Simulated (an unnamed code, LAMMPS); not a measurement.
# Molecular dynamics of glassy 71SiO2-12Al2O3-8ZnO-8Li2O (mol %) (152 atoms), part 3 of 3

Aim: follow glassy 71SiO2-12Al2O3-8ZnO-8Li2O (mol %) (152 atoms) for a short time with forces from DFT, then look at structure and electrons in the last frame.

unnamed code; Kohn-Sham DFT, PBE, PAW (set soft_2), plane waves.

The cell: 34 Si, 12 Al, 4 Zn, 8 Li and 94 O. The quench rate of 50 K/ps is many orders above laboratory rates. The starting topology of bonds comes from the classical model. Sampling is at Γ alone, for a cell whose shortest periodic width is 12 Å.

So far, density (g/cm³): step 4 (distances and neighbours late in the run) 2.66.

### Step 5. Single point at the last frame (continued)

The levels nearest the highest filled one (over half full), pooled over k-points and spins:

| level less the highest filled one (eV) | occupation |
| --- | --- |
| -0.409 | 2 |
| -0.356 | 2 |
| -0.317 | 2 |
| -0.264 | 2 |
| -0.0313 | 2 |
| 0 | 2 |
| 3.61 | 0 |
| 4.29 | 0 |
| 4.80 | 0 |
| 4.96 | 0 |
| 4.98 | 0 |
| 5.16 | 0 |

Electrostatic potential energy in the ab plane at fractional z = 0.181, with atoms of Si and Al and Zn and Li and O within 0.2 Å of it. With pseudopotentials it is smooth inside the atoms' cores, unlike the true potential.

Ten even steps from '0' (-34 eV) to '9' (10 eV), each cell a mean:
```
56799998500588889999999999999999875
65589998511588885359998536999999756
65689998878999984237784001899999755
56899999999999998775345325999999876
89999999999999999874136899999999988
99999999999999999985357899999988889
78999999999999999970016889865676678
01699999999999999972015446500166672
01689999999999999998751001421388882
77888999999999999999851001688999998
99888999998778999999986446899999999
99999999996325899999998888999999999
99999999996335899999999999999999999
99999999767888999999999999999899999
99999887201799999999899999877678999
99998888414899999987778999865457899
99999999999999999765567899865457899
99999999988889998655568999887778999
99999998732258999888788999999999999
88999998400027999999999999999999888
78999998620148999999999999999998887
56899999876789999999999999999999887
00599999999999999999999999999999982
12799999988998899999999999999999984
```
Columns run along a (12.5 Å; values clipped at the 3rd and 97th percentile), rows up along b (12.5 Å). Atoms in or near the plane, at fractional coordinates: Si at (0.68, 0.62), Al at (0.00, 0.91), Zn at (0.30, 0.17), Li at (0.34, 0.49), O at (0.01, 0.04), O at (0.01, 0.66), O at (0.80, 0.67), O at (0.58, 0.71), O at (0.69, 0.89).

Valence density in the ab plane at fractional z = 0.181, with atoms of Si and Al and Zn and Li and O within 0.2 Å of it. It is the smooth field of the valence electrons, not physical close to the nuclei.

Ten steps, logarithmic in the rise over the least value, from '0' (0 e/Å³) to '9' (25 e/Å³), each cell a mean:
```
22100002466421011210000111000000012
00110002465421124542112453200000000
00111101232210124542124675310000110
01122100000000012322123554200000110
00111000000000000111112221000000000
00000000000000000023432100001100000
33100000000000000136653101234321112
66410000000000000135653212466531135
66410000000000000012332112456521135
33210000000000000000111111222110012
00000000000000000000012221000000000
00000000001552000000011211000000000
00110000011552000000000100000000000
00110001343210000000000000001111000
00000013565310000000000000011221000
00000012455210000110000000011111000
00011001121100012222101111100000000
00122100011100012332101111100010000
00121100135421001221100000001111000
00010001369841000000000000001222100
11000000247631000000000000000111111
44210000011110000000000000000000013
66410000000000000000000000000000125
65310000122210000000000000000000024
```
Columns run along a (12.5 Å), rows up along b (12.5 Å). Atoms in or near the plane, at fractional coordinates: Si at (0.68, 0.62), Al at (0.00, 0.91), Zn at (0.30, 0.17), Li at (0.34, 0.49), O at (0.01, 0.04), O at (0.01, 0.66), O at (0.80, 0.67), O at (0.58, 0.71), O at (0.69, 0.89).

Mean Löwdin charges: Al +1.35, Li +0.83, O -0.83, Si +1.73, Zn +1.50 e (they miss 1.2 % of the electrons, so they add up to more than the cell's charge).

The surroundings of Zn47, one of the 4 Zn atoms, nearest first, numbered as they follow in the input and with coordinates relative to it.

| atom | x | y | z | distance (Å) | bonds | Löwdin charge (e) | Fx | Fy | Fz (eV/Å) |
| --- | --- | --- | --- | --- | --- | --- | --- | --- | --- |
| Zn47 | 0.00 | 0.00 | 0.00 | 0.00 | 3 | 1.49 | 1.35 | 0.93 | -0.28 |
| O106 | -1.27 | -0.78 | 0.94 | 1.76 | 2 | -0.94 | -1.99 | 0.29 | 1.82 |
| O136 | -0.84 | 0.47 | -1.71 | 1.97 | 3 | -0.86 | -1.35 | 0.76 | -0.82 |
| O112 | 1.76 | 0.88 | 0.06 | 1.97 | 3 | -0.96 | -1.25 | 0.01 | 0.61 |
| O63 | -0.29 | 2.52 | 0.76 | 2.65 | 2 | -0.83 | 1.03 | -1.17 | 0.35 |
| Si22 | 1.31 | 2.19 | 0.99 | 2.74 | 4 | 1.67 | -0.40 | 1.22 | -2.15 |
| Li56 | 2.16 | 1.04 | -1.71 | 2.94 | 2 | 0.82 | 0.45 | 0.47 | 1.13 |
| Si33 | -2.35 | -0.02 | 1.93 | 3.04 | 4 | 1.71 | -0.50 | -1.86 | -0.80 |
| Al44 | -1.37 | 2.28 | -1.66 | 3.14 | 4 | 1.35 | 1.33 | 0.40 | -0.66 |
| Si13 | -1.61 | -0.62 | -2.70 | 3.20 | 4 | 1.74 | 1.08 | -1.65 | -0.65 |
| Li53 | 1.37 | -2.96 | 0.24 | 3.27 | 4 | 0.84 | 0.01 | -0.49 | 0.39 |
| O82 | -0.97 | -2.10 | -2.32 | 3.27 | 2 | -0.77 | 1.38 | -0.67 | -0.46 |

The column of bonds counts only the pairs O-Si within 2.16 Å, O-Al within 2.38 Å, O-Li within 2.48 Å, O-Zn within 2.43 Å; other neighbours, such as metal atoms beside each other in a compound, aren't counted, and periodic images can show an atom twice.

### Step 6. Summary of results

```json
{
  "mean temperature, second half": "501.7 K",
  "temperature swing, second half": "13.76 K",
  "mean pressure, second half": "2.682 GPa",
  "slope of the conserved energy against time, by least squares": "-0.1902 meV/atom/ps",
  "free energy per atom": "-634.7177 eV/atom",
  "pressure": "1.694 GPa",
  "r.m.s. force component": "1.05 eV/Å",
  "gap (highest filled to lowest empty level)": "3.607 eV",
  "wall time of the 2 DFT runs": "36 min"
}
```

**Reading.** Over the second half of 84 fs the temperature averages 502 K with swings of 14 K r.m.s. The conserved energy stays within 0.14 meV/atom, peak to peak. The mean temperature of 502 K lies well off the 400 K of the input, so the thermostat hasn't yet brought the run to equilibrium. The count of bonds goes from 230 in the first frame to 230 in the last, by one set of cutoffs: 3 pairs passed out of them and 3 came within. The run spans 0.08 ps, too short for its means to be equilibrium values. With the cutoffs above, 83 % of Al atoms have 4, 62 % of Li atoms have 4, 57 % of O atoms have 2 and all Si atoms have 4 bonded neighbours. Counting bonds to Si and Al alone, not to Zn, 81 % of the oxygens join two of these atoms and 11 % one; 8 % join three.

Between filled and empty levels lie 3.61 eV (at Γ alone); a semilocal functional tends to put such gaps too low. In a disordered cell it changes from sample to sample, and tail or defect levels can set it.

**Limits.** The starting topology of bonds comes from the classical model; in DFT 3 of its 230 bonded pairs passed out of the cutoffs and 3 came within them. The stress is far from hydrostatic: its diagonal is 0.7, 0.5, 3.9 GPa, compression counted positive. The pressure of 1.7 GPa is that of one thermal frame at a volume set beforehand, without the kinetic term.

Measured cost of this study's runs, whether or not they are used above (Li4Al6Zn2Si17O47, 152 atoms), on shared hosts:

| program | run | level | k-mesh | cutoff | hardware | wall time |
| --- | --- | --- | --- | --- | --- | --- |
| unnamed code | dynamics of 84 steps | PBE | 1×1×1 | 420 eV | 4 threads of Intel Xeon Platinum 8488C (Sapphire Rapids) | 35 min |
| unnamed code | SCF and DOS | PBE | 1×1×1 | 420 eV | 4 threads of Intel Xeon Platinum 8488C (Sapphire Rapids) | 58 s |

[Logs are printed without paths, hosts, clocks, repeated set-up lines and the standing remarks that a program may print on its own settings, such as how far it seeks lower states.]

[Hosts, paths, dates, database ids (printed as entryN), source tags and the programs' standing remarks are cut or masked in the printed files.]
